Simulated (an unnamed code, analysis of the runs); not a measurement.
# Scatterers in a linear Ru chain, part 4 of 4

Aim: how strongly do single defects scatter electrons in this chain?

unnamed code; DFT LDA, plane waves, PAW; relaxation of a chain's period (the session's first sound run).

So far, transmission at the energy nearest the Fermi level, one spin: step 5 (the open system, 14 atoms, defect CC set into the chain) 1.34.

## 8. The open system, 12 atoms, defect one Ru replaced by B

This step: DFT LDA, plane waves, PAW; transmission of a junction in a chain (unnamed code).

The transmission is computed for this geometry in the same way.

Input file input.yaml:

```yaml
crystal:
  lattice:
    - [7.5, 0.0, 0.0]
    - [0.0, 7.5, 0.0]
    - [0.0, 0.0, 24.545673866]
  atoms:
    - { symbol: Ru, position: [0.5, 0.5, 0.0] }
    - { symbol: Ru, position: [0.5, 0.5, 0.087122188] }
    - { symbol: Ru, position: [0.5, 0.5, 0.174244377] }
    - { symbol: Ru, position: [0.5, 0.5, 0.261366565] }
    - { symbol: Ru, position: [0.5, 0.5, 0.3432784234] }
    - { symbol: Ru, position: [0.5, 0.5, 0.4269232264] }
    - { symbol: B, position: [0.5, 0.5, 0.5] }
    - { symbol: Ru, position: [0.5, 0.5, 0.5730767736] }
    - { symbol: Ru, position: [0.5, 0.5, 0.6567215766] }
    - { symbol: Ru, position: [0.5, 0.5, 0.738633435] }
    - { symbol: Ru, position: [0.5, 0.5, 0.825755623] }
    - { symbol: Ru, position: [0.5, 0.5, 0.912877812] }
kpoints:
  mp_grid: { grid: [1, 1, 5] }
scf:
  occupations: { method: fermi_dirac, width: 0.05 }
hamiltonian:
  xc: lda
output:
  transmission:
    e_range: [-2, 2]
    de: 0.035
    kmesh: [1, 1]
    reduced_basis: true
    leads: [[11, 0]]
  dos: { projected: true, e_range: [-4, 3] }
  write_potential: true
  write_density: true
  volumetric_format: npy
```

Command:

```bash
$ dft run input.yaml --threads 4 --pin off --max-ram 8192MiB --backend cpu --events-out ev --progress --plain --runs-dir out
```

Numbers of over 12 decimals in the logs are rounded to 6 here.

Output:

```text
[...]
Crystal: 12 atoms, lattice volume = 1380.694 Å³
Basis set: ecut = 420 eV, 26987 PW (Γ)
Bands: 108, of which v1, the nominal top of the filled ones, is band 90 counted from 1 (89 counted from 0)
Symmetry: 16 space group operations
[...]
k-points: 3 of 5
[...]
SCF iter   1: F=—  HF=-63435.438414 eV  |F-HF|=—  |Δ(HF+E_count)|=         —  Δρ=2.01e-2  dr2=1.54e1  ethr=1.77e-3  ⟨swp⟩=6.7  Hψ=1291  notcnv=0
[...]
SCF iter  12: F=-63434.880436 eV  HF=-63434.880436 eV  |F-HF|=1.53e-8  |Δ(HF+E_count)|=   7.17e-9  Δρ=8.19e-7  dr2=1.97e-8  ethr=5.59e-11  ⟨swp⟩=2.0  Hψ=558  notcnv=0
SCF 1 converged in 12 iterations: F = -63434.880436 eV  dr2 = 1.97e-8
[...]
transmission: 31 of 186 steps passed
transmission: 62 of 186 steps passed
[...]
transmission: 186 of 186 steps passed
SCF converged after 12 iterations
Free energy (F): -63434.880436 eV
[...]
Internal energy: -63434.617112 eV  (E = F + TS)
E sigma→0 (E₀):  -63434.748774 eV
Entropy (-TS):   -0.263323 eV (-21.944 meV/atom)
Fermi energy:    -2.139950 eV
[...]
--- Band table (eV) ---
  k-point 0: bands = [... 86 lower, -2.3414, -2.3392, -2.1645, -2.1622, -2.0017, -1.9855, -1.9844, -1.9047, ... 14 higher]
  k-point 1: bands = [... 86 lower, -2.3516, -2.3490, -2.1540, -2.1521, -2.0699, -1.9924, -1.9911, -1.9021, ... 14 higher]
  k-point 2: bands = [... 86 lower, -2.3672, -2.3642, -2.1560, -2.1372, -2.1357, -2.0041, -2.0025, -1.9066, ... 14 higher]
--- Transmission ---
  basis      : 497 plane waves across, 31 finite elements along
  points     : 1, standing for a mesh of 1 x 1
[...]
filled         : 5.2 meV over the level at which it is neutral
    channels       : 6.000000e0 a spin
[...]
junction   : crystal 0 to crystal 0, 0.37 to 22.78 Å
    transmission   : 2.749123e0 a spin
[...]
conductance    : 3.7828e14 S/m² at 300 K (3.7827e14 on every other energy)
[...]
resistance     : 1.4336e-3 Ω µm² beyond half of each lead's own
```

The job ended after 31 s (4 threads of Arm Neoverse V2, shared host; peak memory 2.2 GiB; 1.9 min of CPU time).

This step gave:

```yaml
energy_at_zero_smearing: -63434.7488 eV
transmission_at_the_energy_nearest_the_fermi_level_one_spin: 2.749
step_of_the_lead_s_hamiltonian: 22.3 meV
conductance_of_the_junction: 2.746 G₀
```

Table of transmission, one spin by energy, zero at the Fermi level:

energy (eV), transmission, one spin and a bar from the least value:
```
   -2.000       2.28 ##############
   -1.895       2.26 ##############
   -1.790       2.24 #############
   -1.685       2.21 #############
   -1.615       2.17 ############
   -1.510       1.65 
   -1.405       1.95 #######
   -1.300       2.11 ##########
   -1.195       2.20 ############
   -1.090       2.26 ##############
   -0.985       2.31 ###############
   -0.915       2.34 ###############
   -0.810       2.37 ################
   -0.705       2.39 #################
   -0.600       2.42 #################
   -0.495       2.45 ##################
   -0.390       2.49 ###################
   -0.285       2.54 ####################
   -0.215       2.59 #####################
   -0.110       2.67 #######################
   -0.005       2.75 #########################
    0.100       2.78 #########################
    0.205       2.78 #########################
    0.310       2.72 ########################
    0.415       2.76 #########################
    0.485       2.78 #########################
    0.590       2.82 ##########################
    0.695       2.85 ###########################
    0.800       2.89 ############################
    0.905       2.92 ############################
    1.010       2.94 #############################
    1.115       2.96 #############################
    1.185       2.97 ##############################
    1.290       2.99 ##############################
    1.395       2.99 ##############################
    1.500       2.99 ##############################
    1.605       2.99 ##############################
    1.710       2.98 ##############################
    1.815       2.98 ##############################
    1.885       2.97 ##############################
```

Open channels of the lead, one spin against energy, zero at the Fermi level:

energy (eV), open channels of the lead, one spin and a bar from the least value:
```
   -2.000       3.00 
   -1.895       3.00 
   -1.790       3.00 
   -1.685       4.00 ##########
   -1.615       5.00 ####################
   -1.510       5.00 ####################
   -1.405       6.00 ##############################
   -1.300       6.00 ##############################
   -1.195       6.00 ##############################
   -1.090       6.00 ##############################
   -0.985       6.00 ##############################
   -0.915       6.00 ##############################
   -0.810       6.00 ##############################
   -0.705       6.00 ##############################
   -0.600       6.00 ##############################
   -0.495       6.00 ##############################
   -0.390       6.00 ##############################
   -0.285       6.00 ##############################
   -0.215       6.00 ##############################
   -0.110       6.00 ##############################
   -0.005       6.00 ##############################
    0.100       6.00 ##############################
    0.205       6.00 ##############################
    0.310       4.00 ##########
    0.415       4.00 ##########
    0.485       4.00 ##########
    0.590       4.00 ##########
    0.695       4.00 ##########
    0.800       4.00 ##########
    0.905       4.00 ##########
    1.010       4.00 ##########
    1.115       4.00 ##########
    1.185       4.00 ##########
    1.290       4.00 ##########
    1.395       4.00 ##########
    1.500       4.00 ##########
    1.605       4.00 ##########
    1.710       4.00 ##########
    1.815       4.00 ##########
    1.885       4.00 ##########
```

Projected DOS an atom over height of the atomic layer and energy from the Fermi level. Layers: Ru Ru Ru Ru Ru Ru B Ru Ru Ru Ru Ru (hydrogen named only where alone); broadened by a Gaussian of 0.15 eV, since few k-points sample the long cell.

Ten even steps from '0' (0.15 states/eV) to '9' (4.95 states/eV), each cell a mean:
```
110110101101
110110101101
110110001101
111011011011
334232123243
565566166556
355247074255
446226062264
444425152444
443524042534
546433033464
678333033387
854352025345
212792029721
010332023301
010101010101
000001010000
201102020110
101101010110
000000000000
023001010032
012001010021
```
Columns: height of the atomic layer (Å) from 0 to 22.4 (not evenly spaced); rows upwards: energy from the Fermi level (eV) from -3.98 to 1.47.

The conductance is 2.75 G₀, with 6 channels a spin open in the lead. The lead's Hamiltonian steps by 22.3 meV, which the program lets pass, though it counts in the error estimate.

## 9. Conductance and thermopower from T(E), 12 atoms

This step: Landauer integrals over the computed T(E), interpolated linearly between its energies (analysis of the runs above).

This step gave:

```yaml
conductance_at_300_k_interpolated_from_t_e: 2.746 G₀
thermopower_at_300_k: -1.383 μV/K
lorenz_number_over_l0: 0.9939
```

T(E) held rigid; rough near sharp steps of T(E). Conductance at 300 K against shift of the leads' level:

shift of the leads' level (eV), conductance at 300 K (G₀) and a bar from the least value:
```
    -1.65       2.18 #######
    -1.55       1.96 
    -1.40       1.94 
    -1.30       2.10 #####
    -1.20       2.19 #######
    -1.10       2.25 #########
    -0.95       2.32 ###########
    -0.85       2.36 ############
    -0.75       2.38 #############
    -0.65       2.41 #############
    -0.50       2.45 ###############
    -0.40       2.49 ################
    -0.30       2.54 #################
    -0.15       2.64 ####################
    -0.05       2.71 ######################
     0.05       2.77 ########################
     0.15       2.78 ########################
     0.30       2.73 #######################
     0.40       2.75 #######################
     0.50       2.79 ########################
     0.65       2.84 ##########################
     0.75       2.87 ###########################
     0.85       2.90 ###########################
     0.95       2.93 ############################
     1.10       2.96 #############################
     1.20       2.98 ##############################
     1.30       2.99 ##############################
     1.40       2.99 ##############################
     1.55       2.99 ##############################
     1.65       2.99 ##############################
```

T(E) held rigid; rough near sharp steps of T(E). The thermopower at 300 K by shift of the leads' level:

```tsv
shift of the leads' level (eV)	thermopower at 300 K (μV/K)
-1.6	7.53
-1.4	-7.93
-1.2	-2.48
-1.0	-1.37
-0.8	-0.819
-0.6	-0.847
-0.4	-1.25
-0.2	-1.97
0.0	-1.38
0.2	0.600
0.4	-0.863
0.6	-0.858
0.8	-0.744
1.0	-0.572
1.2	-0.339
1.4	-0.0806
1.6	0.117
```

The two levels move by half the bias each and T(E) is held rigid. Current from the zero-bias T(E) against bias:

```tsv
bias (V)	current from the zero-bias T(E) (μA)
0.000	0
0.100	21.3
0.200	42.4
0.300	63.5
0.400	84.4
0.500	105
0.600	126
0.700	146
0.800	166
0.900	187
1.000	207
1.100	227
1.200	247
1.300	268
1.400	288
1.500	308
1.600	329
1.700	349
1.800	370
1.900	390
2.000	410
```

The thermopower is -1.38 μV/K. The Lorenz ratio is 0.99, where the Wiedemann-Franz law gives 1. Moving the level by up to 0.1 eV either way gives -2.2 to -0.26 μV/K.

## 10. The same system on other settings

This step: DFT LDA, plane waves, PAW; transmission of a junction in a chain; changed: output.transmission.e_range = [-0.02, 0.02], output.transmission.de = 0.01, scf.max_iter = 80 (unnamed code).

System of this step: linear Ru chain, CC set into the chain. The cell holds 14 atoms: 12 Ru and 2 C. Cell: a = 7.500 Å, b = 7.500 Å, c = 28.434 Å, α = 90.0°, β = 90.0°, γ = 90.0°. Regions: held atoms, 7 atoms (7 Ru); free atoms, 7 atoms (5 Ru and 2 C). Vacuum lies along a and b. The structure's axis is c.

The input of the transmission run (CC set into the chain) is made doubtful on purpose. The ELF is not written this time.

Input file input.yaml:

```yaml
crystal:
  lattice:
    - [7.5, 0.0, 0.0]
    - [0.0, 7.5, 0.0]
    - [0.0, 0.0, 28.434073866]
  atoms:
    - { symbol: Ru, position: [0.5, 0.5, 0.0] }
    - { symbol: Ru, position: [0.5, 0.5, 0.075208105] }
    - { symbol: Ru, position: [0.5, 0.5, 0.150416211] }
    - { symbol: Ru, position: [0.5, 0.5, 0.225624316] }
    - { symbol: Ru, position: [0.5, 0.5, 0.3001605771] }
    - { symbol: Ru, position: [0.5, 0.5, 0.3765414328] }
    - { symbol: Ru, position: [0.5, 0.5, 0.448091435] }
    - { symbol: Ru, position: [0.5, 0.5, 0.6266532697] }
    - { symbol: Ru, position: [0.5, 0.5, 0.6982393951] }
    - { symbol: Ru, position: [0.5, 0.5, 0.774375684] }
    - { symbol: Ru, position: [0.5, 0.5, 0.849583789] }
    - { symbol: Ru, position: [0.5, 0.5, 0.924791895] }
    - { symbol: C, position: [0.5, 0.5, 0.5152754126] }
    - { symbol: C, position: [0.5, 0.5, 0.5594451626] }
kpoints:
  mp_grid: { grid: [1, 1, 5] }
scf:
  occupations: { method: fermi_dirac, width: 0.05 }
  max_iter: 80
hamiltonian:
  xc: lda
output:
  transmission:
    e_range: [-0.02, 0.02]
    de: 0.01
    kmesh: [1, 1]
    reduced_basis: true
    leads: [[11, 0]]
  dos: { projected: true, e_range: [-4, 3] }
  write_potential: true
  write_density: true
  volumetric_format: npy
```

Output:

```text
[...]
Crystal: 14 atoms, lattice volume = 1599.417 Å³
Basis set: ecut = 420 eV, 31295 PW (Γ)
Bands: 120, of which v1, the nominal top of the filled ones, is band 100 counted from 1 (99 counted from 0)
Symmetry: 8 space group operations
[...]
k-points: 3 of 5 (time reversal used)
[...]
SCF iter   1: F=—  HF=-69524.563562 eV  |F-HF|=—  |Δ(HF+E_count)|=         —  Δρ=1.41e-2  dr2=1.38e1  ethr=1.77e-3  ⟨swp⟩=6.3  Hψ=1415  notcnv=0
[...]
SCF iter  13: F=-69524.242848 eV  HF=-69524.242848 eV  |F-HF|=7.04e-8  |Δ(HF+E_count)|=   2.73e-8  Δρ=1.64e-6  dr2=8.98e-8  ethr=5.00e-11  ⟨swp⟩=10.0  Hψ=934  notcnv=0
SCF 1 converged in 13 iterations: F = -69524.242848 eV  dr2 = 8.98e-8
[...]
transmission: 36 of 216 steps passed
transmission: 72 of 216 steps passed
[...]
transmission: 216 of 216 steps passed
SCF converged after 13 iterations
Free energy (F): -69524.242848 eV
[...]
Internal energy: -69523.857315 eV  (E = F + TS)
E sigma→0 (E₀):  -69524.050081 eV
Entropy (-TS):   -0.385532 eV (-27.538 meV/atom)
Fermi energy:    -2.298325 eV
[...]
--- Band table (eV) ---
  k-point 0: bands = [... 96 lower, -2.4651, -2.4628, -2.2970, -2.2955, -2.2468, -2.1971, -2.1717, -2.1704, ... 16 higher]
  k-point 1: bands = [... 96 lower, -2.4643, -2.4621, -2.2977, -2.2961, -2.2870, -2.1747, -2.1713, -2.1700, ... 16 higher]
  k-point 2: bands = [... 96 lower, -2.4631, -2.4610, -2.3265, -2.2988, -2.2972, -2.2851, -2.2851, -2.1706, ... 16 higher]
--- Transmission ---
  basis      : 497 plane waves across, 36 finite elements along
  points     : 1, standing for a mesh of 1 x 1
[...]
channels       : 6.000000e0 a spin
    conductance    : none, the energies end too early or step too widely for 300 K: set another output.transmission.e_range or a lower de, or, where they end at an eighth of basis.ecutwfc, a higher one
  junction   : crystal 0 to crystal 0, 0.37 to 26.67 Å
    transmission   : 1.345156e0 a spin
[...]
```

The job ended after 28 s (4 threads; peak memory 2.5 GiB).

Residual by cycle:

cycle, log10 residual and a bar from the least value:
```
        1        1.1 ##############################
        2        0.1 ##########################
        3       -0.5 ########################
        4       -1.1 ######################
        5       -1.6 ####################
        6       -2.1 ##################
        8       -3.4 #############
        9       -4.1 ###########
       10       -4.7 #########
       11       -5.4 ######
       12       -6.3 ###
       13       -7.0
```

The run finished. A setting was moved off its sound value on purpose, so it serves as a test and not as the result.

The fault put into the input: a range too narrow for a conductance (output.transmission.e_range = [-0.02, 0.02] and output.transmission.de = 0.01).

## 11. What came out

* conductance of the perfect wire: 6.00 G₀
* conductance, CC set into the chain: 1.34 G₀
* thermopower, CC set into the chain: -1.64 μV/K
* conductance, one Ru replaced by B: 2.75 G₀
* thermopower, one Ru replaced by B: -1.38 μV/K

**Reading.** The lowest conductance comes with CC set into the chain (1.34 G₀) and the highest with one Ru replaced by B (2.75 G₀). With CC set into the chain, 22 % of the conductance of that run's own lead (6.00 G₀) is left, so it blocks most of the current. With one Ru replaced by B, 46 % of the conductance of that run's own lead (6.00 G₀) is left. Transport is coherent and elastic here: the atoms are frozen, so scattering by vibrations plays no part. The free region is short: held atoms still bear up to 1.8 eV/Å after a relaxation. A junction with open d shells ran without spin, and none was tried there; atoms at the junction may want a moment. A cell with an odd number of electrons ran without spin; a level of the scatterer near the Fermi level could split if spin were allowed. The lead's cell of one atom keeps the chain straight and evenly spaced; a zigzag or dimerised form may lie lower.

[Logs are printed without paths, hosts, clocks, repeated set-up lines and the standing remarks that a program may print on its own settings, such as how far it seeks lower states.]

[Hosts, paths, dates, database ids (printed as entryN), source tags and the programs' standing remarks are cut or masked in the printed files.]
